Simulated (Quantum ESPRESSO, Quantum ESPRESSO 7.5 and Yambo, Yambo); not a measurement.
# ZrSeS (1T monolayer (Janus)): G0W0 with Yambo, start to end

Aim: the G0W0 gap of ZrSeS (1T monolayer (Janus)) on PBE, step by step.

Main program and level: Quantum ESPRESSO 7.5 and Yambo 5.3.0; PBE and many-body steps on it, plane waves.

## (1) Starting point

The cell holds 3 atoms: 1 Zr, 1 S and 1 Se. Cell: a = 3.748 Å, b = 3.748 Å, c = 16.000 Å, α = 90.0°, β = 90.0°, γ = 120.0°. Vacuum lies along c.

The structure was relaxed with PBE. The runs that relaxed it are not among those shown.

## (2) Ground state

This step: Quantum ESPRESSO 7.5; DFT, PBE, plane waves, norm-conserving pseudopotentials.

The ground-state density comes first.

pw.in reads:

```
&control
  calculation = 'scf'
  prefix = 'x'
  outdir = 'o'
  pseudo_dir = 'pseudo'
/
&system
  ibrav = 0
  nat = 3
  ntyp = 3
  ecutwfc = 104.0
  nbnd = 26
  force_symmorphic = .true.
/
&electrons
  conv_thr = 1e-10
  electron_maxstep = 80
  mixing_beta = 0.5
/
ATOMIC_SPECIES
  Zr 91.224 Zr.upf
  S 32.06 S.upf
  Se 78.971 Se.upf
CELL_PARAMETERS angstrom
  3.7479602731 0.0000000002 0.0000000000
  -1.8739801368 3.2458288088 0.0000000000
  0.0000000000 0.0000000000 16.0000000000
ATOMIC_POSITIONS crystal
  Zr 0.0000000000 0.0000000000 0.5051880400
  S 0.3333333333 0.6666666667 0.5917507882
  Se 0.6666666667 0.3333333333 0.4030611718
K_POINTS automatic
  9 9 1 0 0 0
```

Launch:

```bash
OMP_NUM_THREADS=1 mpirun -n 4 pw.x -nk 4 -in pw.in > pw.out
```

Output:

```text
Program PWSCF v.7.5 starts

     This program is part of the open-source Quantum ESPRESSO suite
     for quantum simulation of materials; please cite
         "P. Giannozzi et al., J. Phys.:Condens. Matter 21 395502 (2009);
         "P. Giannozzi et al., J. Phys.:Condens. Matter 29 465901 (2017);
         "P. Giannozzi et al., J. Chem. Phys. 152 154105 (2020);
     in publications or presentations arising from this work. More details at
     Message from routine setup:
     using ibrav=0 with symmetry is DISCOURAGED, use correct ibrav instead

     G-vector sticks info

     bravais-lattice index     =            0
     lattice parameter (alat)  =       7.0826  a.u.
     unit-cell volume          =    1313.5215 (a.u.)^3
     number of atoms/cell      =            3
     number of atomic types    =            3
     number of electrons       =        42.00
     number of Kohn-Sham states=           26
     kinetic-energy cutoff     =     104.0000  Ry
     charge density cutoff     =     416.0000  Ry
     scf convergence threshold =      1.0E-10
     mixing beta               =       0.5000
     number of iterations used =            8  plain     mixing
     Exchange-correlation= PBE
                           (   1   4   3   4   0   0   0)

     celldm(1)=   7.082618  celldm(2)=   0.000000  celldm(3)=   0.000000
     celldm(4)=   0.000000  celldm(5)=   0.000000  celldm(6)=   0.000000

     crystal axes: (cart. coord. in units of alat)
               a(1) = (   1.000000   0.000000   0.000000 )
               a(2) = (  -0.500000   0.866025   0.000000 )
               a(3) = (   0.000000   0.000000   4.268989 )

     reciprocal axes: (cart. coord. in units 2 pi/alat)
               b(1) = (  1.000000  0.577350 -0.000000 )
               b(2) = ( -0.000000  1.154701  0.000000 )
               b(3) = (  0.000000 -0.000000  0.234248 )
     Pseudo is Norm-conserving + core correction, Zval = 12.0
     Generated using ONCVPSP code by D. R. Hamann
     Using radial grid of 1622 points,  6 beta functions with:
     Pseudo is Norm-conserving + core correction, Zval =  6.0
     Generated using ONCVPSP code by D. R. Hamann
     Using radial grid of 1146 points,  6 beta functions with:
     Pseudo is Norm-conserving + core correction, Zval = 24.0
     Generated using ONCVPSP code by D. R. Hamann
     Using radial grid of 1214 points,  6 beta functions with:
     Zr               12.00    91.22400     Zr( 1.00)
     S                 6.00    32.06000     S ( 1.00)
     Se               24.00    78.97100     Se( 1.00)

      6 Sym. Ops. (no inversion) found

   Cartesian axes

     site n.     atom                  positions (alat units)
         1        Zr     tau(   1) = (   0.0000000   0.0000000   2.1566420  )
         2        S      tau(   2) = (  -0.0000000   0.5773503   2.5261774  )
         3        Se     tau(   3) = (   0.5000000   0.2886751   1.7206636  )

     number of k points=    12
                       cart. coord. in units 2pi/alat
        k(    1) = (   0.0000000   0.0000000   0.0000000), wk =   0.0246914
        k(    2) = (  -0.0000000   0.1283001   0.0000000), wk =   0.1481481
        k(    3) = (  -0.0000000   0.2566001   0.0000000), wk =   0.1481481
        k(    4) = (  -0.0000000   0.3849002   0.0000000), wk =   0.1481481
        k(    5) = (  -0.0000000   0.5132002   0.0000000), wk =   0.1481481
        k(    6) = (   0.1111111   0.1924501   0.0000000), wk =   0.1481481
        k(    7) = (   0.1111111   0.3207501   0.0000000), wk =   0.2962963
        k(    8) = (   0.1111111   0.4490502   0.0000000), wk =   0.2962963
        k(    9) = (   0.1111111   0.5773503   0.0000000), wk =   0.1481481
        k(   10) = (   0.2222222   0.3849002   0.0000000), wk =   0.1481481
        k(   11) = (   0.2222222   0.5132002   0.0000000), wk =   0.2962963
        k(   12) = (   0.3333333   0.5773503   0.0000000), wk =   0.0493827

     Dense  grid:   188069 G-vectors     FFT dimensions: (  45,  45, 200)

     Initial potential from superposition of free atoms

     starting charge      41.9975, renormalised to      42.0000
     Starting wfcs are   27 randomized atomic wfcs

     per-process dynamical memory:   136.0 Mb

     Self-consistent Calculation

     iteration #  1     ecut=   104.00 Ry     beta= 0.50

     Threshold (ethr) on eigenvalues was too large:
     Diagonalizing with lowered threshold

     total energy              =    -800.11862264 Ry
     estimated scf accuracy    <       0.17103530 Ry

     iteration #  2     ecut=   104.00 Ry     beta= 0.50

     total energy              =    -800.13964888 Ry
     estimated scf accuracy    <       0.07617001 Ry

     iteration #  3     ecut=   104.00 Ry     beta= 0.50

     total energy              =    -800.15874346 Ry
     estimated scf accuracy    <       0.02471129 Ry

     iteration #  4     ecut=   104.00 Ry     beta= 0.50

     total energy              =    -800.16149487 Ry
     estimated scf accuracy    <       0.00162539 Ry

     iteration #  5     ecut=   104.00 Ry     beta= 0.50

     total energy              =    -800.16151897 Ry
     estimated scf accuracy    <       0.00431980 Ry

     iteration #  6     ecut=   104.00 Ry     beta= 0.50

     total energy              =    -800.16197266 Ry
     estimated scf accuracy    <       0.00010709 Ry

     iteration #  7     ecut=   104.00 Ry     beta= 0.50

     total energy              =    -800.16198960 Ry
     estimated scf accuracy    <       0.00000251 Ry

     iteration #  8     ecut=   104.00 Ry     beta= 0.50

     total energy              =    -800.16199056 Ry
     estimated scf accuracy    <       0.00000136 Ry

     iteration #  9     ecut=   104.00 Ry     beta= 0.50

     total energy              =    -800.16199073 Ry
     estimated scf accuracy    <       0.00000004 Ry

     iteration # 10     ecut=   104.00 Ry     beta= 0.50

     total energy              =    -800.16199074 Ry
     estimated scf accuracy    <       0.00000005 Ry

     iteration # 11     ecut=   104.00 Ry     beta= 0.50

     total energy              =    -800.16199075 Ry
     estimated scf accuracy    <          1.7E-10 Ry

     iteration # 12     ecut=   104.00 Ry     beta= 0.50

     total energy              =    -800.16199075 Ry
     estimated scf accuracy    <          1.5E-10 Ry

     iteration # 13     ecut=   104.00 Ry     beta= 0.50

     End of self-consistent calculation

          k = 0.0000 0.0000 0.0000 ( 23595 PWs)   bands (ev):

  -207.4216-146.9073-146.9073-146.8952 -49.8569 -47.0893 -47.0893 -47.0784
   -47.0784 -47.0714 -27.8984 -27.7791 -27.7791 -13.3032 -12.3035  -4.5071
    -3.3690  -3.3690  -1.6201  -0.5337  -0.5337   0.7311   0.7311   1.5436
     4.2020   4.2020

          k =-0.0000 0.1283 0.0000 ( 23574 PWs)   bands (ev):

  -207.4216-146.9073-146.9073-146.8952 -49.8554 -47.0892 -47.0892 -47.0784
   -47.0784 -47.0713 -27.8930 -27.8038 -27.7845 -13.1915 -12.3089  -4.3619
    -3.6108  -3.3090  -1.4929  -1.2488  -0.8899   0.8081   1.1487   1.7628
     3.6179   4.1199

          k =-0.0000 0.2566 0.0000 ( 23578 PWs)   bands (ev):

  -207.4216-146.9073-146.9073-146.8952 -49.8515 -47.0890 -47.0890 -47.0784
   -47.0783 -47.0712 -27.8805 -27.8644 -27.7978 -12.9019 -12.3158  -4.0982
    -3.8523  -3.1926  -2.6556  -1.3446  -1.2050   0.6168   1.7367   2.0955
     3.3876   4.0778

          k =-0.0000 0.3849 0.0000 ( 23546 PWs)   bands (ev):

     [... further k-points ...]

     highest occupied, lowest unoccupied level (ev):    -0.5337    0.2421

!    total energy              =    -800.16199075 Ry
     estimated scf accuracy    <          3.8E-12 Ry

     The total energy is the sum of the following terms:
     one-electron contribution =   -2064.47139862 Ry
     hartree contribution      =     999.40711155 Ry
     xc contribution           =     -84.05183638 Ry
     ewald contribution        =     348.95413269 Ry

     convergence has been achieved in  13 iterations

     XML data file, charge density, pseudopotentials, collected wavefunctions

=------------------------------------------------------------------------------=
   JOB DONE.
=------------------------------------------------------------------------------=
```

Wall time 50 s (4 MPI ranks of Arm Neoverse V1, shared host); peak memory 0.87 GiB; 3.3 min of CPU time.

This step gave:

```
total energy               : -10886.7585 eV
gap                        : 0.7757 eV
k of the valence top       : 0, 0, 0
k of the conduction bottom : 0, 0.4444, 0
least direct gap           : 1.265 eV
```

The gap is indirect, with the least direct gap 0.49 eV higher.

## (3) Bands along the symmetry lines

Levels along a band path, at the cheap level, show where the edges lie and whether the meshes to come will hold them.

pw.in reads:

```
&control
  calculation = 'bands'
  prefix = 'x'
  outdir = 'o'
  pseudo_dir = 'pseudo'
/
&system
  ibrav = 0
  nat = 3
  ntyp = 3
  ecutwfc = 104.0
  nbnd = 27
  force_symmorphic = .true.
/
&electrons
  conv_thr = 1e-9
  electron_maxstep = 80
  diago_full_acc = .true.
  diago_thr_init = 5e-6
/
ATOMIC_SPECIES
  Zr 91.224 Zr.upf
  S 32.06 S.upf
  Se 78.971 Se.upf
CELL_PARAMETERS angstrom
  3.7479602731 0.0000000002 0.0000000000
  -1.8739801368 3.2458288088 0.0000000000
  0.0000000000 0.0000000000 16.0000000000
ATOMIC_POSITIONS crystal
  Zr 0.0000000000 0.0000000000 0.5051880400
  S 0.3333333333 0.6666666667 0.5917507882
  Se 0.6666666667 0.3333333333 0.4030611718
K_POINTS crystal
  25
  0.00000000 0.00000000 0.00000000 1
  0.06250000 0.00000000 0.00000000 1
  0.12500000 0.00000000 0.00000000 1
  0.18750000 0.00000000 0.00000000 1
  0.25000000 0.00000000 0.00000000 1
  0.31250000 0.00000000 0.00000000 1
  0.37500000 0.00000000 0.00000000 1
  0.43750000 0.00000000 0.00000000 1
  0.50000000 0.00000000 0.00000000 1
  0.47916667 0.04166667 0.00000000 1
  0.45833333 0.08333333 0.00000000 1
  0.43750000 0.12500000 0.00000000 1
  0.41666666 0.16666666 0.00000000 1
  0.39583333 0.20833333 0.00000000 1
  0.37500000 0.25000000 0.00000000 1
  0.35416666 0.29166666 0.00000000 1
  0.33333333 0.33333333 0.00000000 1
  0.29166666 0.29166666 0.00000000 1
  0.25000000 0.25000000 0.00000000 1
  0.20833333 0.20833333 0.00000000 1
  0.16666666 0.16666666 0.00000000 1
  0.12500000 0.12500000 0.00000000 1
  0.08333333 0.08333333 0.00000000 1
  0.04166667 0.04166667 0.00000000 1
  0.00000000 0.00000000 0.00000000 1
```

Output:

```text
[banner, memory and clock lines left out]
Program PWSCF v.7.5 starts

     Atomic positions and unit cell read from directory:
     o/x.save/

     Message from routine setup:
     using ibrav=0 with symmetry is DISCOURAGED, use correct ibrav instead

     G-vector sticks info

     bravais-lattice index     =            0
     lattice parameter (alat)  =       7.0826  a.u.
     unit-cell volume          =    1313.5215 (a.u.)^3
     number of atoms/cell      =            3
     number of atomic types    =            3
     number of electrons       =        42.00
     number of Kohn-Sham states=           27
     kinetic-energy cutoff     =     104.0000  Ry
     charge density cutoff     =     416.0000  Ry
     Exchange-correlation= PBE
                           (   1   4   3   4   0   0   0)

     celldm(1)=   7.082618  celldm(2)=   0.000000  celldm(3)=   0.000000
     celldm(4)=   0.000000  celldm(5)=   0.000000  celldm(6)=   0.000000

     crystal axes: (cart. coord. in units of alat)
               a(1) = (   1.000000   0.000000   0.000000 )
               a(2) = (  -0.500000   0.866025   0.000000 )
               a(3) = (   0.000000   0.000000   4.268989 )

     reciprocal axes: (cart. coord. in units 2 pi/alat)
               b(1) = (  1.000000  0.577350 -0.000000 )
               b(2) = ( -0.000000  1.154701  0.000000 )
               b(3) = (  0.000000 -0.000000  0.234248 )
     Pseudo is Norm-conserving + core correction, Zval = 12.0
     Generated using ONCVPSP code by D. R. Hamann
     Using radial grid of 1622 points,  6 beta functions with:
     Pseudo is Norm-conserving + core correction, Zval =  6.0
     Generated using ONCVPSP code by D. R. Hamann
     Using radial grid of 1146 points,  6 beta functions with:
     Pseudo is Norm-conserving + core correction, Zval = 24.0
     Generated using ONCVPSP code by D. R. Hamann
     Using radial grid of 1214 points,  6 beta functions with:
     Zr               12.00    91.22400     Zr( 1.00)
     S                 6.00    32.06000     S ( 1.00)
     Se               24.00    78.97100     Se( 1.00)

      6 Sym. Ops. (no inversion) found

   Cartesian axes

     site n.     atom                  positions (alat units)
         1        Zr     tau(   1) = (   0.0000000   0.0000000   2.1566420  )
         2        S      tau(   2) = (  -0.0000000   0.5773503   2.5261774  )
         3        Se     tau(   3) = (   0.5000000   0.2886751   1.7206636  )

     number of k points=    25
                       cart. coord. in units 2pi/alat
        k(    1) = (   0.0000000   0.0000000   0.0000000), wk =   0.0800000
        k(    2) = (   0.0625000   0.0360844   0.0000000), wk =   0.0800000
        k(    3) = (   0.1250000   0.0721688   0.0000000), wk =   0.0800000
[...]
[... 13 further rows ...]
        k(   24) = (   0.0416667   0.0721688   0.0000000), wk =   0.0800000
        k(   25) = (   0.0000000   0.0000000   0.0000000), wk =   0.0800000

     Dense  grid:   188069 G-vectors     FFT dimensions: (  45,  45, 200)

     The potential is recalculated from file :
     o/x.save/charge-density

     Starting wfcs are   27 randomized atomic wfcs

     Band Structure Calculation

     End of band structure calculation

          k = 0.0000 0.0000 0.0000 ( 23595 PWs)   bands (ev):

  -207.4216-146.9073-146.9073-146.8952 -49.8570 -47.0893 -47.0893 -47.0784
   -47.0784 -47.0714 -27.8984 -27.7792 -27.7792 -13.3033 -12.3035  -4.5071
    -3.3690  -3.3690  -1.6201  -0.5337  -0.5337   0.7311   0.7311   1.5436
     4.1495   4.2020   4.2020

          k = 0.0625 0.0361 0.0000 ( 23582 PWs)   bands (ev):

  -207.4216-146.9073-146.9073-146.8952 -49.8565 -47.0893 -47.0893 -47.0784
   -47.0784 -47.0714 -27.8967 -27.7872 -27.7809 -13.2671 -12.3054  -4.4599
[...]
3.9289   4.1707   4.2656

          k = 0.1250 0.0722 0.0000 ( 23570 PWs)   bands (ev):

  -207.4216-146.9073-146.9073-146.8952 -49.8550 -47.0892 -47.0892 -47.0784
[...]
3.5423   4.1056   4.5500

[...]
k = 0.0417 0.0722 0.0000 ( 23581 PWs)   bands (ev):

  -207.4216-146.9073-146.9073-146.8952 -49.8563 -47.0893 -47.0893 -47.0784
[...]
3.8751   4.1372   4.3130

          k = 0.0000 0.0000 0.0000 ( 23595 PWs)   bands (ev):

  -207.4216-146.9073-146.9073-146.8952 -49.8570 -47.0893 -47.0893 -47.0784
   -47.0784 -47.0714 -27.8984 -27.7792 -27.7792 -13.3033 -12.3035  -4.5071
    -3.3690  -3.3690  -1.6201  -0.5337  -0.5337   0.7311   0.7311   1.5436
     4.1495   4.2020   4.2020

     XML data file, pseudopotentials, collected wavefunctions
```

Wall time 26 s (4 MPI ranks); peak memory 0.66 GiB; 1.8 min of CPU time.

Numbers from this step:

```
gap                        : 0.7563 eV
k of the valence top       : 0, 0, 0
k of the conduction bottom : 0.5, 0, 0
least direct gap           : 1.265 eV
```

The gap is 0.756 eV, −0.019 eV from the run before at this level.

Electronic bands along the path, in eV, zero at the top of the highest filled band:

```tsv
point	band 18	band 19	band 20	band 21	band 22	band 23	band 24	band 25
Γ	-2.84	-1.09	0.00	0.00	1.26	1.26	2.08	4.68
halfway	-2.64	-2.37	-0.89	-0.73	1.08	2.38	2.70	4.02
M	-2.66	-2.49	-1.42	-1.01	0.76	2.81	3.09	5.00
halfway	-2.61	-2.32	-1.90	-1.48	1.44	2.72	2.89	4.46
K	-3.27	-2.14	-1.94	-1.87	1.96	2.49	2.77	4.56
halfway	-2.85	-2.26	-1.51	-0.75	1.59	2.01	2.97	4.04
Γ	-2.84	-1.09	0.00	0.00	1.26	1.26	2.08	4.68
```

(Part 1 of 3 ends here.)

[Paths, hosts, dates, memory and timing lines, banners, echoed tables and standing remarks are left out of the program output.]

[Logs are printed without paths, hosts, clocks, repeated set-up lines and the standing remarks that a program may print on its own settings, such as how far it seeks lower states.]

[Runs of the session that timed out or met a known fault of the program may be left out.]

[Hosts, paths, dates, database ids (printed as entryN), source tags and the programs' standing remarks are cut or masked in the printed files.]
